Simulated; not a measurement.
# NH3 on Ti(0001), fcc start, 2x2 cell: photoemission fingerprints, part 2 of 4

Aim: how the adsorbate changes the work function, the valence spectrum and the core levels in NH3 on Ti(0001), fcc start, 2x2 cell.

DFT, PBE, plane-wave PAW, default files, scalar-relativistic.

So far, work function, upper face (eV): step 2 (the clean face) 4.41.

**3. Relaxation**

System of this step: Ti16H3N. The cell holds 20 atoms: 3 H, 1 N and 16 Ti. Its edges and angles: a = 5.880 Å, b = 5.880 Å, c = 23.705 Å, α = 90.0°, β = 90.0°, γ = 60.0°. It derives from Ti. How the cell was made: adsorbate; added: NH3; site: fcc; coverage 0.25 monolayer; cell: 2x2; on one face. Regions: ad, 4 atoms (3 H and 1 N); L1, 4 atoms (4 Ti); L2, 4 atoms (4 Ti); L3, 4 atoms (4 Ti); rest, 4 atoms (4 Ti). Vacuum lies along c.

The cut or typed positions aren't at rest, and spectra shift with geometry, so the relaxation comes first. 8 atoms are held to stand for the bulk. A dipole correction cancels the field between unlike faces.

Input file input.yaml:

```yaml
crystal:
  lattice:
    - [5.88, 0.0, 0.0]
    - [2.94, 5.0922293743, 0.0]
    - [0.0, 0.0, 23.705]
  atoms:
    - { symbol: H, position: [0.328338767, 0.166666667, 0.683611053] }
    - { symbol: H, position: [0.010599828, 0.325732557, 0.683611053] }
    - { symbol: H, position: [0.166271005, 0.007600776, 0.683611053] }
    - { symbol: "N", position: [0.167519014, 0.166666667, 0.667580679] }
    - { symbol: Ti, position: [0.0, 0.0, 0.610630669] }
    - { symbol: Ti, position: [0.5, 0.0, 0.610630669] }
    - { symbol: Ti, position: [0.0, 0.5, 0.610630669] }
    - { symbol: Ti, position: [0.5, 0.5, 0.610630669] }
    - { symbol: Ti, position: [0.833333333, 0.333333333, 0.512550095] }
    - { symbol: Ti, position: [0.333333333, 0.333333333, 0.512550095] }
    - { symbol: Ti, position: [0.833333333, 0.833333333, 0.512550095] }
    - { symbol: Ti, position: [0.333333333, 0.833333333, 0.512550095] }
    - { symbol: Ti, position: [0.0, 0.0, 0.414469521] }
    - { symbol: Ti, position: [0.5, 0.0, 0.414469521] }
    - { symbol: Ti, position: [0.0, 0.5, 0.414469521] }
    - { symbol: Ti, position: [0.5, 0.5, 0.414469521] }
    - { symbol: Ti, position: [0.833333333, 0.333333333, 0.316388947] }
    - { symbol: Ti, position: [0.333333333, 0.333333333, 0.316388947] }
    - { symbol: Ti, position: [0.833333333, 0.833333333, 0.316388947] }
    - { symbol: Ti, position: [0.333333333, 0.833333333, 0.316388947] }
kpoints:
  mp_grid: { grid: [6, 6, 1] }
scf:
  occupations: { method: fermi_dirac, width: 0.05 }
  n_extra_bands: 16
hamiltonian:
  xc: pbe
  pseudopotentials: { kind: paw }
output:
  forces: true
  write_potential: true
  volumetric_format: []
efield:
  axis: 3
  dipole_correction: true
relax:
  f_tol: 0.03
  max_steps: 45
  constraints: [{ sites: [12, 13, 14, 15, 16, 17, 18, 19] }]
```

Started as:

```bash
dft run input.yaml --threads 8 --pin off --max-ram 20480MiB --backend cpu --events-out ev --progress --plain --runs-dir out
```

Numbers of over 12 decimals in the logs are rounded to 6 here.

The program printed:

```text
[...]
Crystal: 20 atoms, lattice volume = 709.782 Å³
Basis set: ecut = 420 eV, 13819 PW (Γ), exchange–correlation on 80×80×320 points (8 copies of the dense FFT grid, shifted against one another)
Bands: 116, of which v1, the nominal top of the filled ones, is band 100 counted from 1 (99 counted from 0)
Symmetry: 1 space group operations
[...]
k-points: 20 of 36 (time reversal used)
[...]
SCF iter   1: F=—  HF=-40419.731913 eV  |F-HF|=—  |Δ(HF+E_count)|=         —  Δρ=1.42e-2  dr2=2.78e1  ethr=1.77e-3  p=0.221 e·Å  D=5.64e-2 V/Å  ΔV_dip=-1.34 eV  dr2_dipole=1.52e1  V_vac-E_F(+/−)=2.88/4.23 eV  ⟨swp⟩=9.8  Hψ=11077  notcnv=0
[...]
SCF iter   8: F=-40419.364908 eV  HF=-40419.364912 eV  |F-HF|=4.06e-6  |Δ(HF+E_count)|=   6.63e-6  Δρ=1.85e-5  dr2=5.58e-6  ethr=1.12e-8  p=0.153 e·Å  D=3.91e-2 V/Å  ΔV_dip=-0.93 eV  dr2_dipole=2.01e-6  V_vac-E_F(+/−)=3.56/4.48 eV  ⟨swp⟩=16.0  Hψ=23413  notcnv=0
SCF 1 converged in 8 iterations: F = -40419.364908 eV  dr2 = 5.58e-6
[...]
relax step   1: F+E_penalty+E_count = -40419.36490770 eV  Δ(F+E_penalty+E_count) = +0.000e0 eV  max|allowed force component| = 1.701e0 eV/Å  Δτ_max = 0.0000 Å  (8 SCF iters, dr2 threshold 2.25e-5 eV, accepted)
[...]
SCF iter   1: F=—  HF=-40420.704196 eV  |F-HF|=—  |Δ(HF+E_count)|=         —  Δρ=1.49e-2  dr2=7.27e0  ethr=3.10e-3  p=0.153 e·Å  D=3.91e-2 V/Å  ΔV_dip=-0.93 eV  dr2_dipole=2.39e-6  V_vac-E_F(+/−)=3.54/4.47 eV  ⟨swp⟩=6.5  Hψ=5388  notcnv=0
[...]
SCF iter   7: F=-40420.070451 eV  HF=-40420.070475 eV  |F-HF|=2.36e-5  |Δ(HF+E_count)|=   2.28e-5  Δρ=5.70e-5  dr2=4.48e-5  ethr=5.00e-8  p=0.209 e·Å  D=5.33e-2 V/Å  ΔV_dip=-1.26 eV  dr2_dipole=4.65e-7  V_vac-E_F(+/−)=3.23/4.49 eV  ⟨swp⟩=14.0  Hψ=23331  notcnv=0
SCF 2 converged in 7 iterations: F = -40420.070451 eV  dr2 = 4.48e-5
  Residual-converged pass: ⟨swp⟩=1.1  Hψ=2401  notcnv=0  max |occ|·‖R‖ = 7.1e-9 eV (tolerance 1.0e-8 eV)  dr2=4.48e-5  dr2_onsite=1.75e-6  max |Δocc| = 2.0e-11
[...]
relax step   2: F+E_penalty+E_count = -40420.07045109 eV  Δ(F+E_penalty+E_count) = -7.055e-1 eV  max|allowed force component| = 1.043e0 eV/Å  Δτ_max = 0.1845 Å  (7 SCF iters, dr2 threshold 1.00e-4 eV, accepted)
SCF iter   1: F=—  HF=-40420.662553 eV  |F-HF|=—  |Δ(HF+E_count)|=         —  Δρ=1.33e-2  dr2=8.73e0  ethr=3.10e-3  p=0.209 e·Å  D=5.33e-2 V/Å  ΔV_dip=-1.26 eV  dr2_dipole=2.72e0  V_vac-E_F(+/−)=3.21/4.47 eV  ⟨swp⟩=4.3  Hψ=5225  notcnv=0
[...]
SCF iter   7: F=-40420.436852 eV  HF=-40420.436859 eV  |F-HF|=7.47e-6  |Δ(HF+E_count)|=   6.60e-6  Δρ=1.79e-5  dr2=9.25e-6  ethr=3.40e-8  p=0.229 e·Å  D=5.83e-2 V/Å  ΔV_dip=-1.38 eV  dr2_dipole=2.08e-6  V_vac-E_F(+/−)=3.11/4.50 eV  ⟨swp⟩=14.4  Hψ=21253  notcnv=0
SCF 3 converged in 7 iterations: F = -40420.436852 eV  dr2 = 9.25e-6
relax step   3: F+E_penalty+E_count = -40420.43685160 eV  Δ(F+E_penalty+E_count) = -3.664e-1 eV  max|allowed force component| = 8.106e-1 eV/Å  Δτ_max = 0.1943 Å  (7 SCF iters, dr2 threshold 6.80e-5 eV, accepted)
[...]
relax step   4: F+E_penalty+E_count = -40420.53156916 eV  Δ(F+E_penalty+E_count) = -9.472e-2 eV  max|allowed force component| = 1.425e-1 eV/Å  Δτ_max = 0.2000 Å  (6 SCF iters, dr2 threshold 1.00e-4 eV, accepted)
[...]
relax step   5: F+E_penalty+E_count = -40420.55886250 eV  Δ(F+E_penalty+E_count) = -2.729e-2 eV  max|allowed force component| = 3.109e-1 eV/Å  Δτ_max = 0.2000 Å  (8 SCF iters, dr2 threshold 1.27e-6 eV, accepted)
[...]
relax step   6: F+E_penalty+E_count = -40420.56555444 eV  Δ(F+E_penalty+E_count) = -6.692e-3 eV  max|allowed force component| = 1.932e-1 eV/Å  Δτ_max = 0.1082 Å  (6 SCF iters, dr2 threshold 6.04e-6 eV, accepted)
[...]
relax step   7: F+E_penalty+E_count = -40420.57003041 eV  Δ(F+E_penalty+E_count) = -4.476e-3 eV  max|allowed force component| = 3.715e-2 eV/Å  Δτ_max = 0.0744 Å  (5 SCF iters, dr2 threshold 1.44e-5 eV, accepted)
[...]
relax step   8: F+E_penalty+E_count = -40420.57054723 eV  Δ(F+E_penalty+E_count) = -5.168e-4 eV  max|allowed force component| = 3.729e-3 eV/Å  Δτ_max = 0.0299 Å  (6 SCF iters, accepted)
SCF iter   1: F=—  HF=-40420.570345 eV  |F-HF|=—  |Δ(HF+E_count)|=         —  Δρ=1.03e-3  dr2=2.29e-3  ethr=1.49e-5  p=0.251 e·Å  D=6.39e-2 V/Å  ΔV_dip=-1.51 eV  dr2_dipole=7.77e-6  V_vac-E_F(+/−)=2.96/4.48 eV  ⟨swp⟩=3.0  Hψ=3918  notcnv=0
[...]
SCF iter   6: F=-40420.570627 eV  HF=-40420.570627 eV  |F-HF|=1.89e-8  |Δ(HF+E_count)|=   1.43e-7  Δρ=2.07e-6  dr2=3.68e-8  ethr=5.00e-11  p=0.250 e·Å  D=6.39e-2 V/Å  ΔV_dip=-1.51 eV  dr2_dipole=4.40e-10  V_vac-E_F(+/−)=2.96/4.48 eV  ⟨swp⟩=11.0  Hψ=17324  notcnv=0
SCF 9 converged in 6 iterations: F = -40420.570627 eV  dr2 = 3.68e-8
relax step   9: F+E_penalty+E_count = -40420.57062660 eV  Δ(F+E_penalty+E_count) = -7.937e-5 eV  max|allowed force component| = 2.962e-2 eV/Å  Δτ_max = 0.0302 Å  (6 SCF iters, accepted)
NSCF: frozen V_eff on 20 k-points
[...]
SCF converged after 6 iterations
Free energy (F): -40420.570627 eV
[...]
Internal energy: -40420.321524 eV  (E = F + TS)
E sigma→0 (E₀):  -40420.446075 eV
Entropy (-TS):   -0.249102 eV (-12.455 meV/atom)
Fermi energy:    3.344706 eV
Dipole field:    D = 0.063845 V/Å  (p = 0.250432 e·Å, saw-weighted, corrected)
Work function:   Φ+ = 2.9629 eV   Φ− = 4.4762 eV
[...]
--- Forces (eV/Å), atoms counted from 1 ---
  atom   1  H     -0.02774952     0.01591722    -0.01034005
  atom   2  H     -0.00026255    -0.02962443    -0.00809789
  atom   3  H      0.02608714     0.01483497    -0.00829806
  atom   4  N      0.00158378    -0.00098851     0.02232390
  atom   5  Ti     0.00154244     0.00085797     0.00045730
  atom   6  Ti    -0.00150160     0.00088501     0.00132285
  atom   7  Ti     0.00069984    -0.00164731     0.00040480
  atom   8  Ti    -0.00012380    -0.00010100     0.00098482
  atom   9  Ti     0.00174709    -0.00079661     0.00021026
  atom  10  Ti    -0.00073300    -0.00047156     0.00032743
  atom  11  Ti    -0.00012866    -0.00005220    -0.00000831
  atom  12  Ti    -0.00002317     0.00134691     0.00037605
  atom  13  Ti     0.03513621     0.02024134    -0.60277129
  atom  14  Ti    -0.03556198     0.02053428    -0.60287261
  atom  15  Ti    -0.00032666    -0.04073233    -0.60279864
  atom  16  Ti    -0.00000874    -0.00015591    -0.52934482
  atom  17  Ti    -0.00579890     0.00326525     0.60745330
  atom  18  Ti     0.00559995     0.00328628     0.60750809
  atom  19  Ti    -0.00006848    -0.00002181     0.51582295
  atom  20  Ti    -0.00014187    -0.00658612     0.60743099
  max |Σ_I F_I| component: 9.11e-5 eV/Å
--- Band table (eV; the first three rows and the last of 20) ---
  k-point 0: bands = [... 96 lower, 3.3418, 3.5421, 3.7087, 3.7227, 3.7228, 3.8123, 4.0076, 4.0078, ... 12 higher]
  k-point 1: bands = [... 96 lower, 3.3388, 3.4964, 3.5241, 3.6008, 3.6089, 3.7010, 3.8527, 3.9095, ... 12 higher]
  k-point 2: bands = [... 96 lower, 3.1908, 3.2091, 3.3300, 3.3561, 3.3866, 3.4948, 3.5550, 3.6126, ... 12 higher]
  k-point 19: bands = [... 96 lower, 3.0076, 3.0144, 3.0389, 3.0567, 3.2256, 3.2987, 3.4091, 3.4715, ... 12 higher]
--- Relaxed structure (9 steps of the walk, 9 accepted, 0 SCFs on fresh bases) ---
  F+E_penalty+E_count = -40420.57062660 eV   max|allowed force component| = 2.962e-2 eV/Å
  atoms:
    - { symbol: H, position: [0.355428, 0.072212, 0.706777] }
    - { symbol: H, position: [0.073250, 0.354659, 0.706747] }
    - { symbol: H, position: [0.072975, 0.072463, 0.706755] }
    - { symbol: N, position: [0.167228, 0.166425, 0.689766] }
    - { symbol: Ti, position: [-0.00707434, -0.00704139, 0.608522] }
    - { symbol: Ti, position: [0.513791, -0.00695871, 0.608524] }
    - { symbol: Ti, position: [-0.00711152, 0.513957, 0.608522] }
    - { symbol: Ti, position: [0.499980, 0.499956, 0.608182] }
    - { symbol: Ti, position: [0.837789, 0.331019, 0.517099] }
    - { symbol: Ti, position: [0.330945, 0.331058, 0.517104] }
    - { symbol: Ti, position: [0.833231, 0.833322, 0.513716] }
    - { symbol: Ti, position: [0.330971, 0.837849, 0.517101] }
    - { symbol: Ti, position: [0.0, 0.0, 0.414469521] }
    - { symbol: Ti, position: [0.5, 0.0, 0.414469521] }
    - { symbol: Ti, position: [2.7755575615628914e-17, 0.500000, 0.414469521] }
    - { symbol: Ti, position: [0.5, 0.500000, 0.414469521] }
    - { symbol: Ti, position: [0.833333, 0.333333, 0.316388947] }
    - { symbol: Ti, position: [0.333333333, 0.333333, 0.316388947] }
    - { symbol: Ti, position: [0.833333, 0.833333333, 0.316388947] }
    - { symbol: Ti, position: [0.333333, 0.833333333, 0.316388947] }
```

Elapsed: 4.1 min, on 8 threads of Arm Neoverse V1, shared host; peak memory 3.6 GiB.

The steps of the relaxation:

```tsv
step	energy less that of the first step (eV)	largest force component (eV/Å)
1	0.0000	1.7014
2	-0.7055	1.0429
3	-1.0719	0.8106
4	-1.1667	0.1425
5	-1.1940	0.3109
6	-1.2006	0.1932
7	-1.2051	0.0372
8	-1.2056	0.0037
9	-1.2057	0.0296
```

The atoms that moved most (Å):

```tsv
atom	dx	dy	dz	length
H1	-0.118	-0.481	0.549	0.740
H3	-0.358	0.330	0.549	0.734
H2	0.453	0.147	0.548	0.727
N4	-0.002	-0.001	0.526	0.526
Ti10	-0.021	-0.012	0.108	0.111
Ti12	-0.001	0.023	0.108	0.110
Ti9	0.019	-0.012	0.108	0.110
Ti5	-0.062	-0.036	-0.050	0.088
```

This step gave:

- free energy: -40420.5706 eV
- energy at zero smearing: -40420.4461 eV
- smearing term TS: 0.2491 eV
- Fermi energy: 3.345 eV
- symmetry operations: 1
- work function, upper face: 2.963 eV
- work function, lower face: 4.476 eV

The relaxation ends 60 meV an atom lower, with a largest force component of 0.030 eV/Å on the free atoms. Between step 2 and this run (20 atoms) the value for the work function, upper face moves from 4.41 eV to 2.96 eV (-33 %).

**4. Bands by layer**

This is the main run. States are solved along the surface zone's path and weighed by where they lie along the normal, since photoemission sees the top layers. The cell holds 4 small cells, so the bands are unfolded.

Input file input.yaml:

```yaml
crystal:
  lattice:
    - [5.88, 0.0, 0.0]
    - [2.94, 5.0922293743, 0.0]
    - [0.0, 0.0, 23.705]
  atoms:
    - { symbol: H, position: [0.355427794, 0.0722122994, 0.7067774815] }
    - { symbol: H, position: [0.0732501789, 0.3546592886, 0.7067466217] }
    - { symbol: H, position: [0.0729750661, 0.072462731, 0.7067546202] }
    - { symbol: "N", position: [0.167228492, 0.1664253142, 0.6897662033] }
    - { symbol: Ti, position: [-0.0070743351, -0.0070413898, 0.6085223937] }
    - { symbol: Ti, position: [0.5137914765, -0.0069587085, 0.6085244785] }
    - { symbol: Ti, position: [-0.007111521, 0.5139565941, 0.6085218727] }
    - { symbol: Ti, position: [0.4999797498, 0.4999555824, 0.6081818093] }
    - { symbol: Ti, position: [0.8377885448, 0.3310192728, 0.517099214] }
    - { symbol: Ti, position: [0.3309453862, 0.3310580083, 0.5171035105] }
    - { symbol: Ti, position: [0.8332307005, 0.8333223277, 0.5137157593] }
    - { symbol: Ti, position: [0.3309706302, 0.8378491435, 0.5171007063] }
    - { symbol: Ti, position: [0.0, 0.0, 0.414469521] }
    - { symbol: Ti, position: [0.5, 0.0, 0.414469521] }
    - { symbol: Ti, position: [0.0, 0.5, 0.414469521] }
    - { symbol: Ti, position: [0.5, 0.5, 0.414469521] }
    - { symbol: Ti, position: [0.833333333, 0.333333333, 0.316388947] }
    - { symbol: Ti, position: [0.333333333, 0.333333333, 0.316388947] }
    - { symbol: Ti, position: [0.833333333, 0.833333333, 0.316388947] }
    - { symbol: Ti, position: [0.333333333, 0.833333333, 0.316388947] }
kpoints:
  mp_grid: { grid: [6, 6, 1] }
scf:
  occupations: { method: fermi_dirac, width: 0.05 }
  n_extra_bands: 20
hamiltonian:
  xc: pbe
  pseudopotentials: { kind: paw }
output:
  forces: true
  write_potential: true
  volumetric_format: []
  dos:
    projected:
      site_lists:
        adsorbate: [0, 1, 2, 3]
        layer_1: [4, 5, 6, 7]
        layer_2: [8, 9, 10, 11]
        layer_3: [12, 13, 14, 15]
        other_layers: [16, 17, 18, 19]
    de: 0.05
    e_range: [-30, 12]
    method: { smearing: { sigma: 0.15, scheme: gaussian } }
  eigenstates:
    kpoints:
      - [0.33333333, -0.33333333, 0.0]
      - [0.25, -0.375, 0.0]
      - [0.16666667, -0.41666667, 0.0]
      - [0.08333333, -0.45833333, 0.0]
      - [0.0, 0.5, 0.0]
      - [-0.08333333, 0.45833333, 0.0]
      # [... 29 more points ...]
      - [0.25, 0.5, 0.0]
      - [0.29166667, -0.41666667, 0.0]
    e_range: [-8.0, 4.0]
    unfold:
      supercell_matrix: [[2, 0, 0], [0, 2, 0], [0, 0, 1]]
      layers:
        axis: 3
        edges: [0.147648, 0.43952, 0.43962, 0.562541, 0.562641, 0.875517]
efield:
  axis: 3
  dipole_correction: true
```

The program printed:

```text
[...]
Crystal: 20 atoms, lattice volume = 709.782 Å³
Basis set: ecut = 420 eV, 13819 PW (Γ), exchange–correlation on 80×80×320 points (8 copies of the dense FFT grid, shifted against one another)
Bands: 120, of which v1, the nominal top of the filled ones, is band 100 counted from 1 (99 counted from 0)
Symmetry: 1 space group operations
[...]
k-points: 20 of 36 (time reversal used)
[...]
SCF iter   1: F=—  HF=-40420.884730 eV  |F-HF|=—  |Δ(HF+E_count)|=         —  Δρ=1.25e-2  dr2=2.08e1  ethr=1.77e-3  p=0.290 e·Å  D=7.39e-2 V/Å  ΔV_dip=-1.75 eV  dr2_dipole=1.17e1  V_vac-E_F(+/−)=2.46/4.21 eV  ⟨swp⟩=9.4  Hψ=11507  notcnv=0
[...]
SCF iter  10: F=-40420.570631 eV  HF=-40420.570631 eV  |F-HF|=5.02e-8  |Δ(HF+E_count)|=   1.84e-7  Δρ=1.77e-6  dr2=6.80e-8  ethr=5.00e-11  p=0.250 e·Å  D=6.38e-2 V/Å  ΔV_dip=-1.51 eV  dr2_dipole=1.35e-8  V_vac-E_F(+/−)=2.96/4.48 eV  ⟨swp⟩=16.4  Hψ=17607  notcnv=0
WARN: efield: at this solve's end the planar-averaged density reaches 2.23e-5 e/Å³ inside the ramp window [0.9194, 0.1038] (bound 1e-5 e/Å³); by the running means of the window's planes the mean density over a ramp is at most 1.77e-5 e/Å³, which is held to the bound (the quickstart, § The vacuum guard, A window that rings); the window's nearer edge stands 5.04 Å from this solve's nearest atom along the axis. Its work [...]
SCF 1 converged in 10 iterations: F = -40420.570631 eV  dr2 = 6.80e-8
[...]
efield: sawtooth ramp at fractional position 0.9616 (kept from the solve that this one continues, or follows in the run), width 0.1000; the density the first Hamiltonian is built on has a dipole p = 0.250 e·Å; the dipole correction subtracts the counter field D = 6.38e-2 V/Å, which shifts the + side's vacuum level by -1.51 eV against the − side's; the planar-averaged density in the ramp window peaks in size at 2.2e-5 e/Å³
[...]
SCF converged after 10 iterations
Free energy (F): -40420.570631 eV
[...]
Internal energy: -40420.321530 eV  (E = F + TS)
E sigma→0 (E₀):  -40420.446080 eV
Entropy (-TS):   -0.249101 eV (-12.455 meV/atom)
Fermi energy:    3.362244 eV
Dipole field:    D = 0.063762 V/Å  (p = 0.250108 e·Å, saw-weighted, corrected)
Work function:   Φ+ = 2.9637 eV   Φ− = 4.4751 eV
[...]
Vacuum region:   at the solve's end the planar-averaged density reaches 2.23e-5 e/Å³ inside the ramp window [0.9194, 0.1038] (bound 1e-5 e/Å³); by the running means of the window's planes the mean density over a ramp is at most 1.77e-5 e/Å³, which is held to the bound (the quickstart, § The vacuum guard, A window that rings)
[...]
--- Forces (eV/Å), atoms counted from 1 ---
  atom   1  H     -0.02784196     0.01595788    -0.01037457
  atom   2  H     -0.00025001    -0.02972052    -0.00813613
  atom   3  H      0.02616182     0.01489387    -0.00833492
  atom   4  N      0.00156959    -0.00097921     0.02241509
  atom   5  Ti     0.00153207     0.00084338     0.00041789
  atom   6  Ti    -0.00147854     0.00088413     0.00128478
  atom   7  Ti     0.00072206    -0.00164255     0.00034646
  atom   8  Ti    -0.00013304    -0.00010793     0.00098463
  atom   9  Ti     0.00179015    -0.00079267     0.00023318
  atom  10  Ti    -0.00076652    -0.00046426     0.00035334
  atom  11  Ti    -0.00012271    -0.00007774     0.00003329
  atom  12  Ti    -0.00001853     0.00136454     0.00038185
  atom  13  Ti     0.03515921     0.02025080    -0.60274304
  atom  14  Ti    -0.03558451     0.02054728    -0.60284378
  atom  15  Ti    -0.00032403    -0.04075685    -0.60277112
  atom  16  Ti    -0.00001125    -0.00015431    -0.52930368
  atom  17  Ti    -0.00579127     0.00325951     0.60744150
  atom  18  Ti     0.00559234     0.00328150     0.60749633
  atom  19  Ti    -0.00006753    -0.00002098     0.51580919
  atom  20  Ti    -0.00014302    -0.00657634     0.60741990
  max |Σ_I F_I| component: 1.10e-4 eV/Å
--- Band table (eV; the first three rows and the last of 20) ---
  k-point 0: bands = [... 96 lower, 3.3594, 3.5597, 3.7262, 3.7402, 3.7403, 3.8299, 4.0251, 4.0253, ... 16 higher]
  k-point 1: bands = [... 96 lower, 3.3563, 3.5139, 3.5416, 3.6184, 3.6264, 3.7185, 3.8703, 3.9270, ... 16 higher]
  k-point 2: bands = [... 96 lower, 3.2084, 3.2266, 3.3475, 3.3737, 3.4042, 3.5124, 3.5726, 3.6301, ... 16 higher]
  k-point 19: bands = [... 96 lower, 3.0251, 3.0320, 3.0564, 3.0742, 3.2431, 3.3162, 3.4267, 3.4890, ... 16 higher]
```

Elapsed: 2.2 min, on 8 threads; peak memory 5.3 GiB.

In the SCF lines HF is the Harris–Foulkes energy and dr2 the Hartree energy of the density residual, in eV; the loop may stop once dr2 is under the threshold and the program's other checks hold. Hψ counts applications of the Hamiltonian.

Numbers from this step:

- Fermi energy: 3.362 eV
- share of occupied states in no projected shell: 0.032 of the occupied states in the window
- DOS at the Fermi level: 29.75 states/eV/cell

(Continued in part 3 of 4.)

[Logs are printed without paths, hosts, clocks, repeated set-up lines and the standing remarks that a program may print on its own settings, such as how far it seeks lower states.]

[Hosts, paths, dates, database ids (printed as entryN), source tags and the programs' standing remarks are cut or masked in the printed files.]

[Maps of the electrostatic potential energy from the program leave out the sawtooth potential of an applied field or a dipole correction, so their vacuum need not be flat; work functions include it.]
